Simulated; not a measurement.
```
5-layer F-CC-F chair (AA) in a perpendicular field
1.0
     2.59757    0.00000    0.00000
    -1.29878    2.24956    0.00000
     0.00000    0.00000   44.95883
F C
10 10
Direct
  0.66667 0.33333 0.20018
  0.33333 0.66667 0.27213
  0.66667 0.33333 0.33216
  0.33333 0.66667 0.40409
  0.66667 0.33333 0.46403
  0.33333 0.66667 0.53597
  0.66667 0.33333 0.59591
  0.33333 0.66667 0.66784
  0.66667 0.33333 0.72787
  0.33333 0.66667 0.79982
  0.66667 0.33333 0.23069
  0.33333 0.66667 0.24163
  0.66667 0.33333 0.36265
  0.33333 0.66667 0.37360
  0.66667 0.33333 0.49453
  0.33333 0.66667 0.50547
  0.66667 0.33333 0.62640
  0.33333 0.66667 0.63735
  0.66667 0.33333 0.75837
  0.33333 0.66667 0.76931
# method: plane-wave DFT, PBE-D3(BJ), built-in PAW (and 1 further level or step)
# program: unnamed code
# settings of one run: cutoff 420 eV, 24×24×1 k-mesh, Fermi-Dirac occupations, smearing width 0.02585 eV, 5 layers, stack 5-layer F-CC-F chair (AA), PAW set soft 2
# cost: 6 runs, 14 min in all on 4 threads of Arm Neoverse V1, shared host (the runs of this entry)
# notes: The program’s warnings: xc potential rough in thin density. Semilocal functionals give gaps that are too small, and excitons are not included.
# gap without field: 3.01 eV
# ionisation energy, upper face: 7.69 eV
# electron affinity, upper face: 4.68 eV
# equivalent conductor thickness, atoms held: 17.2 Å
```

[Logs are printed without paths, hosts, clocks, repeated set-up lines and the standing remarks that a program may print on its own settings, such as how far it seeks lower states.]

[Hosts, paths, dates, database ids (printed as entryN), source tags and the programs' standing remarks are cut or masked in the printed files.]

[Maps of the electrostatic potential energy from the program leave out the sawtooth potential of an applied field or a dipole correction, so their vacuum need not be flat; planar profiles and work functions include it.]
